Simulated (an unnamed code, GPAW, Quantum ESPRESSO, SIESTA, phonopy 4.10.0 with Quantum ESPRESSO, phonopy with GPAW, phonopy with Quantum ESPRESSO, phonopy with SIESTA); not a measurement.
## Be3Al (Fm-3m): frozen phonons in the unit cell

Wanted: relaxed cell and Γ modes of Be3Al (Fm-3m), from more than one program.

Program: Quantum ESPRESSO 7.5. Level of theory: DFT LDA, scalar-relativistic, plane waves, JTH PAW pseudopotentials (first level). Results are calculated unless marked as measured.

The structure was built from a prototype and need not be the compound's stable phase.

## (1) The starting structure

It takes space group Fm-3m (No. 225, cubic). Conventional cell: a = 5.378 Å, b = 5.378 Å, c = 5.378 Å, α = 90.00°, β = 90.00°, γ = 90.00°. Nearest to Al lie 8 Be at 2.33 Å. Be has 8 Be at 2.33 Å nearest. Nearest to Be lie 4 Be at 2.33 Å and 4 Al at 2.33 Å. Farther neighbours are not listed.

## (2) A probe with smearing

A cheap run with smearing and empty bands tells whether the crystal has a gap, which sets the smearing width and the k meshes later on.

This step: DFT PBEsol, scalar-relativistic, plane waves, PAW; PAW set soft_1 (unnamed code).

input.yaml

```yaml
crystal:
  lattice:
    - [-2.68884285, 0.0, 2.68884285]
    - [0.0, 2.68884285, 2.68884285]
    - [-2.68884285, 2.68884285, 0.0]
  atoms:
    - { symbol: Al, position: [0.0, 0.0, 0.0] }
    - { symbol: Be, position: [0.5, 0.5, 0.5] }
    - { symbol: Be, position: [0.75, 0.75, 0.75] }
    - { symbol: Be, position: [0.25, 0.25, 0.25] }
kpoints:
  mp_grid: { grid: [6, 6, 6] }
hamiltonian:
  xc: pbesol
  pseudopotentials: { kind: paw, paw: { folder: soft_1 }, xc_functional: pbe }
scf:
  occupations: { method: gaussian, width: 0.1 }
output:
  forces: true
  stress: true
  eigenvalues: true
```

The run is started by

```
dft run input.yaml --threads 2 --pin off --max-ram 5120MiB --backend cpu --events-out ev --progress --plain --runs-dir out
```

Numbers of over 12 decimals in the logs are rounded to 6 here.

Output:

```text
Engine: dft, x86_64-unknown-linux-gnu
Pseudopotentials: kind: paw
Pseudopotential: Al, paw, valence charge 3, recommended cutoff 420 eV (normal), soft_1/Al.paw
Pseudopotential: Be, paw, valence charge 2, recommended cutoff 420 eV (normal), soft_1/Be.paw
Functional definition: PBEsol
  exchange = pbesol_x
  correlation = pbesol_c
Crystal: 4 atoms, lattice volume = 38.880 Å³
Basis set: ecut = 420 eV, 749 PW (Γ), exchange–correlation on 54×54×54 points (8 copies of the dense FFT grid, shifted against one another)
Bands: 9, of which v1, the nominal top of the filled ones, is band 5 counted from 1 (4 counted from 0)
Symmetry: 48 space group operations
Space group: Fm-3m (ITA 225), of the structure as read, at distance tolerance 3.4e-5 Å
k-points: 16 of 216
Non-local potential: Al, projectors of the file, l = 0: 2, l = 1: 2, l = 2: 1
Non-local potential: Be, projectors of the file, l = 0: 2, l = 1: 2, l = 2: 1
[...]
Σ components = -794.166464   (vs F -794.166464, Δ=0.00e0)
--- Forces (eV/Å), atoms counted from 1 ---
  atom   1  Al     0.00000000     0.00000000    -0.00000000
  atom   2  Be    -0.00000000     0.00000000    -0.00000000
  atom   3  Be     0.00000000    -0.00000000    -0.00000000
  atom   4  Be    -0.00000000    -0.00000000    -0.00000000
  max |Σ_I F_I| component: 5.78e-18 eV/Å
--- Stress (GPa, compression-positive) ---
        6.461497       0.000000      -0.000000
        0.000000       6.461497       0.000000
        0.000000       0.000000       6.461497
  P = ⅓ Tr σ = 6.4615 GPa (64.615 kbar)
--- Band table (eV; the first three rows and the last of 16) ---
  k-point 0: bands = ["-3.1581", "8.4211", "8.4211", "8.4211", "9.4293", "9.4293", "9.4293", "12.2995", "12.2995"]
  k-point 1: bands = ["-2.8006", "5.5566", "7.6284", "7.6284", "10.6057", "10.6057", "11.1402", "11.1402", "11.3786"]
  k-point 2: bands = ["-1.7378", "2.5486", "7.2289", "7.2289", "8.8767", "8.8767", "11.6626", "12.4033", "13.7517"]
  k-point 15: bands = ["1.2636", "1.8663", "2.8366", "3.0108", "9.5589", "9.8205", "13.1471", "14.0175", "16.2546"]
[key lines of the parts left out:]
SCF converged after 6 iterations
Free energy (F): -794.166464 eV
Fermi energy:    8.428604 eV
```

Elapsed: 0.73 s, on 2 threads of Intel Xeon at 2.70GHz, shared host; peak memory 0.28 GiB.

Numbers from this step:

```yaml
pressure: 6.461 GPa
volume_per_atom: 9.720 Å³
gap_on_the_k_mesh: 0 eV
```

No gap opens on this mesh, so smearing is kept; the start stands at 6.5 GPa.

## (3) Relaxing the cell, Quantum ESPRESSO LDA

A level has its own equilibrium cell, which is sought here; levels that aren't relaxed below take the first one's cell. Plane waves with JTH PAW potentials: the basis doesn't move with the atoms and converges with the cutoff.

This step: DFT LDA, scalar-relativistic, plane waves, JTH PAW pseudopotentials (Quantum ESPRESSO 7.5).

relax.py

```python
import os
import numpy as np
from ase.io import read, write
from ase.calculators.espresso import Espresso, EspressoProfile
from ase.constraints import FixSymmetry
from ase.optimize import BFGS
from ase.filters import FrechetCellFilter

def calculator(label):
    return Espresso(profile=EspressoProfile(command='mpirun -n 2 pw.x -nk 2', pseudo_dir=os.path.abspath('pseudo')), directory=label,
                    pseudopotentials={'Al': 'Al.upf', 'Be': 'Be.upf'}, kpts=(14, 14, 14),
                    input_data=dict(ecutwfc=68.0, ecutrho=340.0, occupations='smearing', smearing='fd', degauss=0.00735, conv_thr=1e-10,
                                    mixing_beta=0.7, electron_maxstep=200, tprnfor=True, tstress=True))

atoms = read('POSCAR')
atoms.set_constraint(FixSymmetry(atoms, symprec=1e-3))
atoms.calc = calculator('relax')
opt = BFGS(FrechetCellFilter(atoms), trajectory='relax.traj')
if not opt.run(fmax=0.002, steps=80):
    raise RuntimeError('relaxation not converged')
print('cell', atoms.cell.cellpar().round(4), 'volume per atom', round(atoms.get_volume() / len(atoms), 4))
```

POSCAR

```
Al Be
 1.0000000000000000
    -2.6888428499999999    0.0000000000000000    2.6888428499999999
     0.0000000000000000    2.6888428499999999    2.6888428499999999
    -2.6888428499999999    2.6888428499999999    0.0000000000000000
 Al  Be 
   1   3
Direct
 -0.0000000000000000  0.0000000000000000 -0.0000000000000000
  0.5000000000000000  0.5000000000000000  0.4999999999999999
  0.7500000000000001  0.7500000000000001  0.7499999999999998
  0.2500000000000000  0.2500000000000000  0.2500000000000000
```

The run is started by

```
python relax.py
```

Output:

```text
[clock times left out]
Step          Energy          fmax
BFGS:    0    -1702.362872        0.169887
BFGS:    1    -1702.364119        0.157581
BFGS:    2    -1702.372168        0.002727
BFGS:    3    -1702.372184        0.000064
cell [ 3.8351  3.8351  3.8351 60.     60.     60.    ] volume per atom 9.9714
```

Step by step:

| step | energy less that of the first step (eV) | volume (Å³) |
| --- | --- | --- |
| 1 | 0.0000 | 38.88 |
| 2 | -0.0012 | 38.95 |
| 3 | -0.0093 | 39.87 |
| 4 | -0.0093 | 39.89 |

| conventional cell, symmetrised | before | after | change |
| --- | --- | --- | --- |
| a (Å) | 5.378 | 5.424 | +0.9 % |
| b (Å) | 5.378 | 5.424 | +0.9 % |
| c (Å) | 5.378 | 5.424 | +0.9 % |
| volume (Å³/atom) | 9.72 | 9.97 | +2.6 % |

The relaxed structure:

```xyz
4
Lattice="-2.7118 0.0000 2.7118 0.0000 2.7118 2.7118 -2.7118 2.7118 0.0000" Properties=species:S:1:pos:R:3 pbc="T T T"
Al    0.0000    0.0000    0.0000
Be   -2.7118    2.7118    2.7118
Be   -4.0677    4.0677    4.0677
Be   -1.3559    1.3559    1.3559
```

Worked out from the results:

```
volume per atom : 9.971 Å³
```

The cutoff is raised for this step, since the stress converges more slowly than the forces and a low one would shrink the cell.

## (4) Displaced cells, Quantum ESPRESSO LDA (own cell)

At the zone centre all cells move alike, so single atoms of the unit cell are moved, by 0.02 Å along the few directions that symmetry leaves unlike.

forces.py

```python
import os
import numpy as np
from ase.io import read, write
from ase.calculators.espresso import Espresso, EspressoProfile
from glob import glob

def calculator(label):
    return Espresso(profile=EspressoProfile(command='mpirun -n 2 pw.x -nk 2', pseudo_dir=os.path.abspath('pseudo')), directory=label,
                    pseudopotentials={'Al': 'Al.upf', 'Be': 'Be.upf'}, kpts=(14, 14, 14),
                    input_data=dict(ecutwfc=50.0, ecutrho=250.0, occupations='smearing', smearing='fd', degauss=0.00735, conv_thr=1e-10,
                                    mixing_beta=0.7, electron_maxstep=200, tprnfor=True, tstress=False))

forces = []
for name in sorted(glob('POSCAR-*')):
    atoms = read(name, format='vasp')
    atoms.calc = calculator(name.replace('POSCAR', 'disp'))
    forces.append(atoms.get_forces())
    print(name, 'energy', round(atoms.get_potential_energy(), 6), 'eV  largest force', round(float(abs(forces[-1]).max()), 5), 'eV/A', flush=True)
np.save('forces.npy', np.array(forces))
```

POSCAR

```
Al Be
 1.0000000000000000
    -2.7118307999999991    0.0000000000000000    2.7118307999999991
     0.0000000000000000    2.7118307999999991    2.7118307999999995
    -2.7118307999999991    2.7118307999999991    0.0000000000000000
 Al  Be 
   1   3
Direct
 -0.0000000000000000  0.0000000000000000  0.0000000000000000
  0.5000000000000000  0.5000000000000001  0.4999999999999999
  0.7499999999999999  0.7500000000000000  0.7499999999999999
  0.2500000000000000  0.2500000000000001  0.2499999999999999
```

displace.py

```python
import phonopy
from phonopy.interface.calculator import read_crystal_structure, write_supercells_with_displacements

cell, info = read_crystal_structure('POSCAR', interface_mode='vasp')
ph = phonopy.Phonopy(cell, supercell_matrix=[1, 1, 1], primitive_matrix='P')
ph.generate_displacements(distance=0.02)
write_supercells_with_displacements('vasp', ph.supercell, ph.supercells_with_displacements)
ph.save('phonopy_disp.yaml')
print(len(ph.supercells_with_displacements), 'displaced supercells of', len(ph.supercell), 'atoms')
```

The run is started by

```
python displace.py
python forces.py
```

Output:

```text
POSCAR-001 energy -1702.334479 eV  largest force 0.11053 eV/A
POSCAR-002 energy -1702.335806 eV  largest force 0.01671 eV/A
POSCAR-003 energy -1702.335506 eV  largest force 0.05619 eV/A
```

The largest force components lie between 0.017 and 0.11 eV/Å. The forces are taken at 50 Ry, well under the cutoff of the relaxation, so they carry a larger basis error.

## (5) Force constants by phonopy, Quantum ESPRESSO LDA (own cell)

Forces over shifts give the constants, symmetry fills in the rest, and the drift of the forces is removed so that the acoustic modes vanish at Γ.

phonons.py

```python
import numpy as np
import phonopy

ph = phonopy.load('phonopy_disp.yaml', produce_fc=False, is_nac=False)
f = np.load('forces.npy')
ph.forces = f - f.mean(axis=1, keepdims=True)
ph.produce_force_constants()
ph.symmetrize_force_constants()
ph.run_qpoints([[0, 0, 0]])
print('THz', np.round(ph.qpoints.frequencies[0], 3))
ph.set_irreps([0, 0, 0], degeneracy_tolerance=0.05)
ph.show_irreps()
```

The run is started by

```
python phonons.py
```

Output:

```text
THz [-0.     0.     0.     4.476  4.476  4.476  5.926  5.926  5.926 13.901
 13.901 13.901]

-------------------------------
  Irreducible representations
-------------------------------
q-point: [0. 0. 0.]
Point group: m-3m
Point group at q-point: m-3m

Original rotation matrices:

     1         2         3         4         5         6
 --------  --------  --------  --------  --------  --------
  1  0  0  -1  0  0   1  1  1  -1 -1 -1   0  1  0   0 -1  0
  0  1  0   0 -1  0   0  0 -1   0  0  1   1  0  0  -1  0  0
  0  0  1   0  0 -1  -1  0  0   1  0  0  -1 -1 -1   1  1  1

     7         8         9        10        11        12
 --------  --------  --------  --------  --------  --------
  0  0 -1   0  0  1   0  0  1   0  0 -1  -1  0  0   1  0  0
  1  1  1  -1 -1 -1  -1 -1 -1   1  1  1   0 -1  0   0  1  0
  0 -1  0   0  1  0   1  0  0  -1  0  0   1  1  1  -1 -1 -1

    13        14        15        16        17        18
 --------  --------  --------  --------  --------  --------
 -1 -1 -1   1  1  1   0 -1  0   0  1  0   0  0  1   0  0 -1
  0  0  1   0  0 -1  -1  0  0   1  0  0   0  1  0   0 -1  0
  0  1  0   0 -1  0   0  0 -1   0  0  1  -1 -1 -1   1  1  1

    19        20        21        22        23        24
 --------  --------  --------  --------  --------  --------
 -1  0  0   1  0  0  -1 -1 -1   1  1  1   0 -1  0   0  1  0
  0  0 -1   0  0  1   1  0  0  -1  0  0   1  1  1  -1 -1 -1
  0 -1  0   0  1  0   0  0  1   0  0 -1  -1  0  0   1  0  0

    25        26        27        28        29        30
 --------  --------  --------  --------  --------  --------
  1  0  0  -1  0  0   1  1  1  -1 -1 -1   0  1  0   0 -1  0
 -1 -1 -1   1  1  1   0 -1  0   0  1  0   0  0  1   0  0 -1
  0  1  0   0 -1  0   0  0 -1   0  0  1   1  0  0  -1  0  0

    31        32        33        34        35        36
 --------  --------  --------  --------  --------  --------
  0  0 -1   0  0  1  -1 -1 -1   1  1  1   0 -1  0   0  1  0
[...]
37        38        39        40        41        42
 --------  --------  --------  --------  --------  --------
[...]
43        44        45        46        47        48
 --------  --------  --------  --------  --------  --------
[...]
Transformation matrix:

-0.500  0.000 -0.500
 0.000  0.500  0.500
 0.500  0.500  0.000

Rotation matrices after transformation matrix:

     E         i        C4        S4       C4^2       sgh
 --------  --------  --------  --------  --------  --------
[...]
C4        S4       C4^2       sgh       C2        sgd
 --------  --------  --------  --------  --------  --------
[...]
C4^2       sgh       C2        sgd       C3        S6
 --------  --------  --------  --------  --------  --------
[...]
C2        sgd       C3        S6        C4        S4
 --------  --------  --------  --------  --------  --------
[...]
C3        S6        C2        sgd       C3        S6
 --------  --------  --------  --------  --------  --------
[...]
C4        S4        C3        S6        C4        S4
 --------  --------  --------  --------  --------  --------
[...]
0  1  0   0 -1  0   0  0  1   0  0 -1   0  0  1   0  0 -1
  1  0  0  -1  0  0   1  0  0  -1  0  0   0 -1  0   0  1  0

    C3        S6        C2        sgd       C3        S6
 --------  --------  --------  --------  --------  --------
  0 -1  0   0  1  0  -1  0  0   1  0  0   0 -1  0   0  1  0
  0  0  1   0  0 -1   0  0  1   0  0 -1   0  0 -1   0  0  1
 -1  0  0   1  0  0   0  1  0   0 -1  0   1  0  0  -1  0  0

    C2        sgd       C3        S6        C4        S4
 --------  --------  --------  --------  --------  --------
 -1  0  0   1  0  0   0  1  0   0 -1  0   1  0  0  -1  0  0
  0  0 -1   0  0  1   0  0 -1   0  0  1   0  0 -1   0  0  1
  0 -1  0   0  1  0  -1  0  0   1  0  0   0  1  0   0 -1  0

Character table:

  1 (  -0.000): T1u
    ( 3,   0.0) ( 3, 180.0) ( 1,   0.0) ( 1, 180.0) ( 1, 180.0) ( 1,   0.0)
    ( 1,   0.0) ( 1, 180.0) ( 1, 180.0) ( 1,   0.0) ( 1, 180.0) ( 1,   0.0)
    ( 1, 180.0) ( 1,   0.0) ( 1, 180.0) ( 1,   0.0) ( 0,   0.0) ( 0,   0.0)
    ( 1, 180.0) ( 1,   0.0) ( 0,   0.0) ( 0,   0.0) ( 1,   0.0) ( 1, 180.0)
    ( 0,   0.0) ( 0,   0.0) ( 1, 180.0) ( 1,   0.0) ( 0,   0.0) ( 0,   0.0)
    ( 1,   0.0) ( 1, 180.0) ( 0,   0.0) ( 0,   0.0) ( 1,   0.0) ( 1, 180.0)
    ( 0,   0.0) ( 0,   0.0) ( 1, 180.0) ( 1,   0.0) ( 0,   0.0) ( 0,   0.0)
    ( 1, 180.0) ( 1,   0.0) ( 0,   0.0) ( 0,   0.0) ( 1,   0.0) ( 1, 180.0)

  4 (   4.476): T2g
    ( 3,   0.0) ( 3,   0.0) ( 1, 180.0) ( 1, 180.0) ( 1, 180.0) ( 1, 180.0)
    ( 1, 180.0) ( 1, 180.0) ( 1, 180.0) ( 1, 180.0) ( 1,   0.0) ( 1,   0.0)
    ( 1, 180.0) ( 1, 180.0) ( 1,   0.0) ( 1,   0.0) ( 0,   0.0) ( 0,   0.0)
    ( 1,   0.0) ( 1,   0.0) ( 0,   0.0) ( 0,   0.0) ( 1, 180.0) ( 1, 180.0)
    ( 0,   0.0) ( 0,   0.0) ( 1,   0.0) ( 1,   0.0) ( 0,   0.0) ( 0,   0.0)
    ( 1, 180.0) ( 1, 180.0) ( 0,   0.0) ( 0,   0.0) ( 1, 180.0) ( 1, 180.0)
    ( 0,   0.0) ( 0,   0.0) ( 1,   0.0) ( 1,   0.0) ( 0,   0.0) ( 0,   0.0)
    ( 1,   0.0) ( 1,   0.0) ( 0,   0.0) ( 0,   0.0) ( 1, 180.0) ( 1, 180.0)

  7 (   5.926): T1u
[...]
10 (  13.901): T1u
    ( 3,   0.0) ( 3, 180.0) ( 1,   0.0) ( 1, 180.0) ( 1, 180.0) ( 1,   0.0)
    ( 1,   0.0) ( 1, 180.0) ( 1, 180.0) ( 1,   0.0) ( 1, 180.0) ( 1,   0.0)
    ( 1, 180.0) ( 1,   0.0) ( 1, 180.0) ( 1,   0.0) ( 0,   0.0) ( 0,   0.0)
    ( 1, 180.0) ( 1,   0.0) ( 0,   0.0) ( 0,   0.0) ( 1,   0.0) ( 1, 180.0)
    ( 0,   0.0) ( 0,   0.0) ( 1, 180.0) ( 1,   0.0) ( 0,   0.0) ( 0,   0.0)
    ( 1,   0.0) ( 1, 180.0) ( 0,   0.0) ( 0,   0.0) ( 1,   0.0) ( 1, 180.0)
    ( 0,   0.0) ( 0,   0.0) ( 1, 180.0) ( 1,   0.0) ( 0,   0.0) ( 0,   0.0)
    ( 1, 180.0) ( 1,   0.0) ( 0,   0.0) ( 0,   0.0) ( 1,   0.0) ( 1, 180.0)
```

Worked out from the results:

| Quantity | Value |
| --- | --- |
| highest optical zone-centre mode (no LO-TO term) | 463.7 cm⁻¹ |
| lowest optical zone-centre mode | 149.3 cm⁻¹ |

No LO-TO term; unit eigenvectors of the mass-weighted matrix. The modes at Γ (shares of kinetic energy by element, %):

| mode | frequency (cm⁻¹) | symmetry | Al % | Be % |
| --- | --- | --- | --- | --- |
| 1 | 0.0 | T1u | 50 | 50 |
| 2 | 0.0 | T1u | 50 | 50 |
| 3 | 0.0 | T1u | 50 | 50 |
| 4 | 149.3 | T2g | 0 | 100 |
| 5 | 149.3 | T2g | 0 | 100 |
| 6 | 149.3 | T2g | 0 | 100 |
| 7 | 197.7 | T1u | 16 | 84 |
| 8 | 197.7 | T1u | 16 | 84 |
| 9 | 197.7 | T1u | 16 | 84 |
| 10 | 463.7 | T1u | 34 | 66 |
| 11 | 463.7 | T1u | 34 | 66 |
| 12 | 463.7 | T1u | 34 | 66 |

Displacements in mode 4 (149.3 cm⁻¹), the largest set to 1:
```
Al1  0.00  0.00  0.00
Be2  0.00  0.00  0.00
Be3  0.00  0.00  1.00
Be4  0.00  0.00 -1.00
```

Displacements in mode 12 (463.7 cm⁻¹), the largest set to 1:
```
Al1  0.00  0.05  0.59
Be2  0.00  0.02  0.23
Be3  0.00 -0.08 -1.00
Be4  0.00 -0.08 -1.00
```

The lowest optical mode at Γ lies at 149 cm⁻¹.

## (6) The level's own cell, GPAW LDA

A level has its own equilibrium cell, which is sought here; levels that aren't relaxed below take the first one's cell. Plane waves don't move with the atoms and converge with the cutoff; the PAW setups add fixed atomic parts.

This step: DFT LDA, scalar-relativistic, plane waves, GPAW PAW setups (GPAW 26.7.0).

relax.py

```python
import os
import numpy as np
from ase.io import read, write
from gpaw import GPAW, PW, FermiDirac
from ase.constraints import FixSymmetry
from ase.optimize import BFGS
from ase.filters import FrechetCellFilter

def calculator(label):
    return GPAW(mode=PW(850), xc='LDA', kpts={'size': (14, 14, 14), 'gamma': True}, occupations=FermiDirac(0.1),
                convergence={'forces': 1e-4, 'density': 1e-7}, maxiter=200, txt=label + '.txt')

atoms = read('POSCAR')
atoms.set_constraint(FixSymmetry(atoms, symprec=1e-3))
atoms.calc = calculator('relax')
opt = BFGS(FrechetCellFilter(atoms), trajectory='relax.traj')
if not opt.run(fmax=0.002, steps=80):
    raise RuntimeError('relaxation not converged')
print('cell', atoms.cell.cellpar().round(4), 'volume per atom', round(atoms.get_volume() / len(atoms), 4))
```

POSCAR is that of step 4.

The run is started by

```
mpirun -n 2 gpaw python relax.py
```

Output:

```text
[clock times left out]
Step          Energy          fmax
BFGS:    0      -15.174448        0.058092
BFGS:    1      -15.174589        0.053958
BFGS:    2      -15.175485        0.000364
cell [ 3.8463  3.8463  3.8463 60.     60.     60.    ] volume per atom 10.059
cell [ 3.8463  3.8463  3.8463 60.     60.     60.    ] volume per atom 10.059
```

The steps of the relaxation:

| step | energy less that of the first step (eV) | volume (Å³) |
| --- | --- | --- |
| 1 | 0.0000 | 39.89 |
| 2 | -0.0001 | 39.91 |
| 3 | -0.0010 | 40.24 |

| conventional cell, symmetrised | before | after | change |
| --- | --- | --- | --- |
| a (Å) | 5.424 | 5.439 | +0.3 % |
| b (Å) | 5.424 | 5.439 | +0.3 % |
| c (Å) | 5.424 | 5.439 | +0.3 % |
| volume (Å³/atom) | 9.97 | 10.06 | +0.9 % |

Final coordinates:

```
Al Be
1.0
    -2.71975    0.00000    2.71975
     0.00000    2.71975    2.71975
    -2.71975    2.71975    0.00000
Al Be
1 3
Cartesian
  0.0000 0.0000 0.0000
  -2.7197 2.7197 2.7197
  -4.0796 4.0796 4.0796
  -1.3599 1.3599 1.3599
```

Worked out from the results:

```yaml
volume_per_atom: 10.06 Å³
```

Its volume is 0.9 % above that of the first level. The cutoff is raised for this step, since the stress converges more slowly than the forces and a low one would shrink the cell.

[end of part 1 of 3]

[Host names and launcher messages were left out of these logs when they were recorded.]

[Logs are printed without paths, hosts, clocks, repeated set-up lines and the standing remarks that a program may print on its own settings, such as how far it seeks lower states.]

[Hosts, paths, dates, database ids (printed as entryN), source tags and the programs' standing remarks are cut or masked in the printed files.]
